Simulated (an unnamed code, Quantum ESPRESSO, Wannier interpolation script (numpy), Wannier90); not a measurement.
# Do two codes agree on the Hall response of 2H NiF2 monolayer?, part 2 of 3

Aim: run one cell of 2H NiF2 monolayer through two programs and see how far the Hall conductivities agree.

unnamed code, and Quantum ESPRESSO with Wannier90; PBE, plane waves, spinors with spin–orbit coupling; Wannier interpolation.

So far. Step 4 (Self-consistent run, the unnamed code): The run ends ferromagnetic, in the typed pattern. Step 5 (Topological invariants): The lowest 32 bands and the next ones touch, or come too close for this mesh to tell, so no index of the whole zone is read.

### Step 7. Sums over the zone

Level of this step: Wannier interpolation of PBE plane-wave DFT on spinors with spin-orbit coupling, norm-conserving fully relativistic potentials; rigid bands, intrinsic parts; majority spin along the axis (Wannier interpolation script (numpy)).

Now the model is summed over the zone. Several meshes show the convergence; the finer ones use the symmetry of the state to skip equivalent points.

A script picks the subspace from the projections, lowers the spread by a short descent, and takes spin and orbital operators from the orthonormalised projections. Pairs of states closer than 0.02 eV are damped in the spin and orbital sums (the key broadening serves the optics alone). Meshes are rounded to multiples of the Wannier mesh, and the results are averaged over the point group, which imposes its zeros and equalities. The tops of the windows are set anew from the energies on the Wannier mesh. The cell holds 15.3 Å along the normal, vacuum included. Logs give S/cm of that cell; tables and results give the sheet's conductance, and components with a current or field along the normal have no meaning. The axis is that of the majority spin, which the programs print as a positive magnetization.

The input, berry.in:

```
seed = w
model = projections
fermi_energy = -3.11940
temperature = 100
threads = 4
electrons = 24
moments = -0.000 -0.000 1.612  0.000 -0.000 0.283  -0.000 0.000 0.283
meshes = 65 65 1  140 140 1  210 210 1
reduce_mesh = true
outer_window = -26.82 8.89
frozen_window = -26.82 -0.62
subspace_iterations = 15
spread_steps = 150
start = atomic
broadening = 0.1
plane = -0.5 -0.5 -0.0  1 0 0  0 1 0
plane_points = 61
node_window = 0.2
node_mesh = 14
tight_binding_limit = true
bands_file = bands.tsv
path = 0 0 0  0.5 -0 0  0.33333333 0.33333333 0  0 0 0
check_window = 1.5
```

Command:

```sh
> python berry.py berry.in
```

Log:

```text
Wannier interpolation of Berry-phase quantities

 bands 48, functions 28, k-points 25 (5 5 1), neighbours 8
 states in the outer window: 30 to 39; frozen: 26 to 27
 subspace: Omega_I = 13.0778 A^2 after 15 iterations; least singular value of the projections 4.75e-01; spread descent 150 steps; share on the trial orbitals 0.9969
 total spread 14.8911 A^2
   n      centre (A)                     spread (A^2)
   1    0.0000    0.0044    7.6700     1.9091
   2    0.0000    0.0084    7.6700     1.9671
   3    0.0000    0.0000    7.6700     0.4291
   4    0.0000    0.0000    7.6700     0.4477
   5    0.0000    0.0036    7.6700     0.3719
   6    0.0000    0.0048    7.6700     0.4060
[...]
sums are averaged over 12 operations of the point group (6 with time reversal)
 Fermi level of the model for 24 electrons at 100 K: -3.0937 eV (+26 meV from the typed one)

 bands on the path within 1.5 eV of the Fermi level: miss against the run's own, r.m.s. 2.2 meV, largest 8 meV (472 levels)
 model ready after 4 s

 anomalous Hall conductivity at the Fermi level (S/cm)
   mesh            T = 0: yz          zx          xy    |  T: yz          zx          xy       seconds   points summed
   65   65    1          0.0         0.0         3.3  |         0.0         0.0        13.7       1.7      4225
  140  140    1          0.0         0.0         3.0  |         0.0         0.0        13.5       1.5      3625
  210  210    1          0.0         0.0         3.0  |         0.0         0.0        13.6       3.1      7900
 mesh 65 65 1: spin Hall z:xy x:yz y:zx       4.1      -2.3      -1.1; orbital      24.3    -116.5      -4.7; Nernst   0.000   0.000  -0.270
 mesh 140 140 1: spin Hall z:xy x:yz y:zx       4.1      -2.3      -1.1; orbital      24.0    -116.5      -4.9; Nernst   0.000   0.000  -0.268
 mesh 210 210 1: spin Hall z:xy x:yz y:zx       4.1      -2.3      -1.1; orbital      24.2    -116.5      -4.7; Nernst   0.000   0.000  -0.270
 without the off-diagonal position elements, mesh 140 140 1, at T:         0.0         0.0        11.2
 largest part removed by the averaging on the shifted mesh 65 65 1 (noise of model and mesh): ahc 0, shc 0, ohc 0

 at the Fermi level, T = 100 K: states below 24.000, density of states 3.287 /eV a cell
 anomalous Nernst conductivity yz zx xy (A/(m K)):     0.000     0.000    -0.270
 plasma energies xx yy zz (eV):    0.560    0.560    0.000
 spin moment of the model (muB):    0.000    0.000    1.990
 orbital moment about the atoms (muB):   0.0000   0.0000   0.1780
 spin Hall conductivity ((hbar/e) S/cm); rows current, columns field
   x         0.0        0.0        0.0
             0.0        0.0       -2.3
             0.0        1.1        0.0
   y         0.0        0.0        2.3
             0.0        0.0        0.0
            -1.1        0.0        0.0
   z         0.0        4.1        0.0
            -4.1        0.0        0.0
             0.0        0.0        0.0
 orbital (atom-centred) Hall conductivity ((hbar/e) S/cm); rows current, columns field
   x         0.0        0.0        0.0
             0.0        0.0     -116.5
             0.0        4.7        0.0
   y         0.0        0.0      116.5
             0.0        0.0        0.0
            -4.7        0.0        0.0
   z         0.0       24.2        0.0
           -24.2        0.0        0.0
             0.0        0.0        0.0
[...]
curvature map on 61 x 61 points: largest |Omega| x y z (A^2)        0.0        0.0        2.3

 touching points of neighbouring bands within 0.2 eV: 0 found (0 s; the search isn't exhaustive)
    k (fractional)              lower band  E-EF (eV)  Chern number

 done after 13 s
```

Wall time 14 s (4 threads of Arm Neoverse V1, shared host); peak memory 0.14 GiB.

Counting electrons on the dense mesh moves the Fermi energy by +26 meV from the typed one; the mesh and smearing of the self-consistent run and the miss of the model all enter. All sums of the script use the moved value.

The model follows the run's bands within 1.5 eV of the Fermi energy to 2.2 meV r.m.s. and 8.3 meV at worst, inside the 50 and 400 meV that were set as limits.

On the meshes from coarse to fine the Hall conductance at 100 K reads 0.054, 0.054 and 0.054 e²/h. The value is small.

On the meshes from coarse to fine the spin Hall component z:xy at 100 K reads 0.016, 0.016 and 0.016 (hbar/e) e²/h. The value is small.

T = 100 K, mesh [210, 210, 1]. Anomalous Hall conductivity, xy against shift of the Fermi energy, zero at the neutral filling:

shift of the Fermi energy (eV), anomalous Hall conductivity, xy (e²/h) and a bar from the least value:
```
    -1.50     -0.398 #########
    -1.40      0.002 ################
    -1.30     -0.133 ##############
    -1.20     -0.300 ##########
    -1.10     -0.219 ############
    -1.00     -0.126 ##############
    -0.90     -0.077 ###############
    -0.80     -0.044 ###############
    -0.65     -0.013 ################
    -0.55     -0.032 ###############
    -0.45     -0.191 ############
    -0.35     -0.865 
    -0.25     -0.012 ################
    -0.15      0.056 #################
    -0.05      0.046 #################
     0.00      0.054 #################
     0.05      0.758 ##############################
     0.15      0.617 ###########################
     0.25      0.253 #####################
     0.35      0.086 ##################
     0.45      0.021 ################
     0.55     -0.010 ################
     0.65      0.015 ################
     0.80      0.000 ################
     0.90      0.000 ################
     1.00      0.000 ################
     1.10      0.000 ################
     1.20      0.000 ################
     1.30      0.000 ################
     1.40      0.000 ################
     1.50      0.000 ################
```

T = 100 K, mesh [210, 210, 1]. The spin Hall conductivity, z:xy by shift of the Fermi energy, zero at the neutral filling:

```
shift of the Fermi energy (eV)  spin Hall conductivity, z:xy ((hbar/e) e²/h)
                         -1.50                                          0.07
                         -1.40                                        -0.027
                         -1.30                                        -0.034
                         -1.20                                        -0.131
                         -1.10                                        -0.107
                         -1.00                                        -0.061
                         -0.90                                        -0.038
                         -0.80                                        -0.022
                         -0.65                                        -0.008
                         -0.55                                        -0.017
                         -0.45                                        -0.094
                         -0.35                                        -0.412
                         -0.25                                        -0.019
                         -0.15                                         0.016
                         -0.05                                         0.011
                          0.00                                         0.016
                          0.05                                         0.356
                          0.15                                         0.297
                          0.25                                         0.124
                          0.35                                         0.043
                          0.45                                         0.011
                          0.55                                        -0.006
                          0.65                                         0.002
                          0.80                                        -0.002
                          0.90                                        -0.002
                          1.00                                        -0.002
                          1.10                                        -0.002
                          1.20                                        -0.002
                          1.30                                        -0.002
                          1.40                                        -0.002
                          1.50                                        -0.002
```

### Step 8. The state with spin–orbit coupling, Quantum ESPRESSO

The second program starts from the same cell and the same pattern of moments (typed as fractions of the valence charge, somewhat larger).

Starting order: parallel moments, majority spin along (0.00, 0.00, 1.00).

The input, scf.in:

```
&control
  calculation = 'scf', prefix = 'w', outdir = './tmp', pseudo_dir = './pseudo'
/
&system
  ibrav = 0, nat = 3, ntyp = 2
  ecutwfc = 100
  occupations = 'smearing', smearing = 'fd', degauss = 0.003675
  nbnd = 39
  noncolin = .true., lspinorb = .true.
  starting_magnetization(1) = 0.167, angle1(1) = 0.0000, angle2(1) = 0.0000
/
&electrons
  conv_thr = 1e-09, mixing_beta = 0.4, mixing_mode = 'local-TF', electron_maxstep = 100
/
CELL_PARAMETERS angstrom
 2.90383745 -0.00000000 0.00000000
 -1.45191872 2.51479700 0.00000000
 0.00000000 0.00000000 15.34000000
ATOMIC_SPECIES
 Ni 1.0 Ni.upf
 F 1.0 F.upf
ATOMIC_POSITIONS crystal
 Ni 0.00000000 -0.00000000 0.50000000
 F 0.33333333 0.66666667 0.57943883
 F 0.33333333 0.66666667 0.42056117
K_POINTS automatic
 8 8 1 0 0 0
```

Command:

```sh
> OMP_NUM_THREADS=1 mpirun -n 4 pw.x -nk 4 -in scf.in > scf.out
```

Log:

```text
[excerpt: banner, timings and solver notes left out]
Program PWSCF v.7.5 starts
     bravais-lattice index     =            0
     lattice parameter (alat)  =       5.4875  a.u.
     unit-cell volume          =     755.9572 (a.u.)^3
     number of atoms/cell      =            3
     number of atomic types    =            2
     number of electrons       =        32.00
     number of Kohn-Sham states=           39
[...]
Called by *egterg:
     Called by h_psi:
     General routines
     Parallel routines
=------------------------------------------------------------------------------=
   JOB DONE.
=------------------------------------------------------------------------------=
=------------------------------------------------------------------------------=
   JOB DONE.
=------------------------------------------------------------------------------=
[key lines of the parts left out:]
total magnetization       =    -0.00     0.00     1.99 Bohr mag/cell
!    total energy              =    -434.09201312 Ry
the Fermi energy is    -3.1161 ev
convergence has been achieved in  14 iterations
```

This step gave:

| Quantity | Value |
| --- | --- |
| Fermi energy | -3.116 eV |
| magnetization | 0, 0, 1.99 μB |
| absolute magnetization | 2.05 μB |

The run ends ferromagnetic, in the typed pattern.

### Step 9. Non-self-consistent run

This interface needs every point of a uniform mesh, without symmetry, and many empty states for the outer window.

The input, nscf.in:

```
&control
  calculation = 'nscf', prefix = 'w', outdir = './tmp', pseudo_dir = './pseudo', verbosity = 'low'
/
&system
  ibrav = 0, nat = 3, ntyp = 2
  ecutwfc = 100
  occupations = 'smearing', smearing = 'fd', degauss = 0.003675
  nbnd = 102
  noncolin = .true., lspinorb = .true.
  starting_magnetization(1) = 0.167, angle1(1) = 0.0000, angle2(1) = 0.0000
  nosym = .true., noinv = .true.
/
&electrons
  conv_thr = 1e-09, mixing_beta = 0.4, mixing_mode = 'local-TF', electron_maxstep = 100, diago_full_acc = .true.
/
CELL_PARAMETERS angstrom
 2.90383745 -0.00000000 0.00000000
 -1.45191872 2.51479700 0.00000000
 0.00000000 0.00000000 15.34000000
ATOMIC_SPECIES
 Ni 1.0 Ni.upf
 F 1.0 F.upf
ATOMIC_POSITIONS crystal
 Ni 0.00000000 -0.00000000 0.50000000
 F 0.33333333 0.66666667 0.57943883
 F 0.33333333 0.66666667 0.42056117
K_POINTS crystal
25
 0.0000000000 0.0000000000 0.0000000000 0.04000000
 0.0000000000 0.2000000000 0.0000000000 0.04000000
 0.0000000000 0.4000000000 0.0000000000 0.04000000
 ... (the rest of the uniform mesh)
```

Command:

```sh
> OMP_NUM_THREADS=1 mpirun -n 4 pw.x -nk 4 -in nscf.in > nscf.out
```

Log:

```text
[excerpt: banner, timings and solver notes left out]
[banner, memory and clock lines left out]
     bravais-lattice index     =            0
     lattice parameter (alat)  =       5.4875  a.u.
     unit-cell volume          =     755.9572 (a.u.)^3
     number of atoms/cell      =            3
     number of atomic types    =            2
     number of electrons       =        32.00
     number of Kohn-Sham states=          102
     kinetic-energy cutoff     =     100.0000  Ry
     charge density cutoff     =     400.0000  Ry
[...]
16.9166  16.9746  17.0171  17.0205  17.6914  17.7098  18.7359  18.7648
    19.0370  19.0944  19.2445  19.2743  19.3855  19.4490  20.4595  20.5312
    20.7942  20.8464  22.2684  22.3344  22.4063  22.5899  22.8990  22.9630
    23.3900  23.4563  24.1941  24.3916  25.5415  25.6133  25.8647  25.9091
    27.1480  27.2104  27.6130  27.6687  28.7307  28.7839
     the Fermi energy is    -3.1136 ev
     (compare with:    -3.1161 eV, computed in scf)
     XML data file, pseudopotentials, collected wavefunctions
```

### Step 10. The interface to Wannier90

Overlaps between neighbouring points give spreads and the position operator; the spin matrices serve the spin current.

The input, pw2wan.in:

```
&inputpp
  outdir = './tmp', prefix = 'w', seedname = 'w'
  write_mmn = .true., write_amn = .true., write_spn = .true., spn_formatted = .true.
/
```

Command:

```sh
> OMP_NUM_THREADS=1 mpirun -n 4 pw2wannier90.x -in pw2wan.in > pw2wannier90.out
```

Log:

```text
[excerpt: banner, timings and solver notes left out]
[banner, memory and clock lines left out]
     Reading nscf_save data
     ./tmp/w.save/
     IMPORTANT: XC functional enforced from input :
     Exchange-correlation= PBE
                           (   1   4   3   4   0   0   0)
     Any further DFT definition will be discarded
     Please, verify this is what you really want
     Reading collected, re-writing distributed wavefunctions
      Spin CASE ( non-collinear )
  Wannier mode is: standalone
  -----------------
  *** Reading nnkp
  -----------------
[...]
0.000000    0.000000    2.641332  2  1  1    1.000000
[... cut ...]
  *** Compute  A projections
  Number of local k points =       25
  AMN calculated
  ---------------
  *** Compute  M
  ---------------
  Number of local k points =       25
  MMN calculated
  ------------------
  *** Compute  Spin
  ------------------
  Number of local k points =       25
  SPIN calculated
  *** Orbital terms are not computed
  *** SHC terms are not computed
  ----------------
  *** Write bands
  ----------------
  *** Plot info is not printed
  *** Parity info is not printed
  ------------
  *** Stop pp
  ------------
     Internal routines:
     Internal routines:
```

### Step 11. Wannier90

The subspace is chosen for smoothness across the zone with the frozen states kept; with no localisation steps the functions are the projections of the trial orbitals on that subspace.

The input, w.win:

```
num_wann = 28
num_bands = 94
exclude_bands = 1-8
dis_win_max = 25.91
dis_froz_max = -0.61
dis_num_iter = 40
dis_conv_tol = 1e-7
dis_mix_ratio = 0.8
num_iter = 0
conv_tol = 1e-6
conv_window = 4
num_print_cycles = 50
guiding_centres = true
spinors = true
spn_formatted = true
write_u_matrices = true
begin projections
f=0.000000,-0.000000,0.500000:s;d
f=0.333333,0.666667,0.579439:s;p
f=0.333333,0.666667,0.420561:s;p
end projections
begin unit_cell_cart
ang
 2.90383745 -0.00000000 0.00000000
 -1.45191872 2.51479700 0.00000000
 0.00000000 0.00000000 15.34000000
end unit_cell_cart
begin atoms_frac
Ni 0.00000000 -0.00000000 0.50000000
F 0.33333333 0.66666667 0.57943883
F 0.33333333 0.66666667 0.42056117
end atoms_frac
mp_grid = 5 5 1
begin kpoints
 0.0000000000 0.0000000000 0.0000000000
 0.0000000000 0.2000000000 0.0000000000
 0.0000000000 0.4000000000 0.0000000000
 ... (the rest of the uniform mesh)
end kpoints
```

Command:

```sh
> OMP_NUM_THREADS=1 mpirun -n 4 wannier90.x w > wannier90.out
```

Log:

```text
[excerpt: banners, tables of k-points and intermediate centres left out]
                                    SYSTEM
                                    ------
                              Lattice Vectors (Ang)
                    a_1     2.903837  -0.000000   0.000000
                    a_2    -1.451919   2.514797   0.000000
                    a_3     0.000000   0.000000  15.340000
                   Unit Cell Volume:     112.02130  (Ang^3)
                        Reciprocal-Space Vectors (Ang^-1)
                    b_1     2.163752   1.249243  -0.000000
[...]
 All done: wannier90 exiting
```

Wannier90's subspace iteration was stopped at its cap, which is common practice; the check of the interpolation is the first test of the model.

Numbers from this step:

```yaml
gauge_invariant_spread: 12.24 Å²
diagonal_spread: 0.003435 Å²
off_diagonal_spread: 3.753 Å²
total_spread: 16.00 Å²
```

Interpolated by postw90 (geninterp) along a path through the zone, the model misses the run's bands near the Fermi energy by 1.6 meV r.m.s. (5.3 meV at most).

[end of part 2 of 3]

[Logs and program files are shortened in this print: banners, set-up blocks, solver, clock and traceback lines can be left out without a mark of their own.]

[Logs are printed without paths, hosts, clocks, repeated set-up lines and the standing remarks that a program may print on its own settings, such as how far it seeks lower states.]

[Hosts, paths, dates, database ids (printed as entryN), source tags and the programs' standing remarks are cut or masked in the printed files.]

[Where a cell is said to come from a database of computed structures, the database is the Materials Project.]

[Lattice constants of own cells that a recipe calls measured were typed without a cited source.]
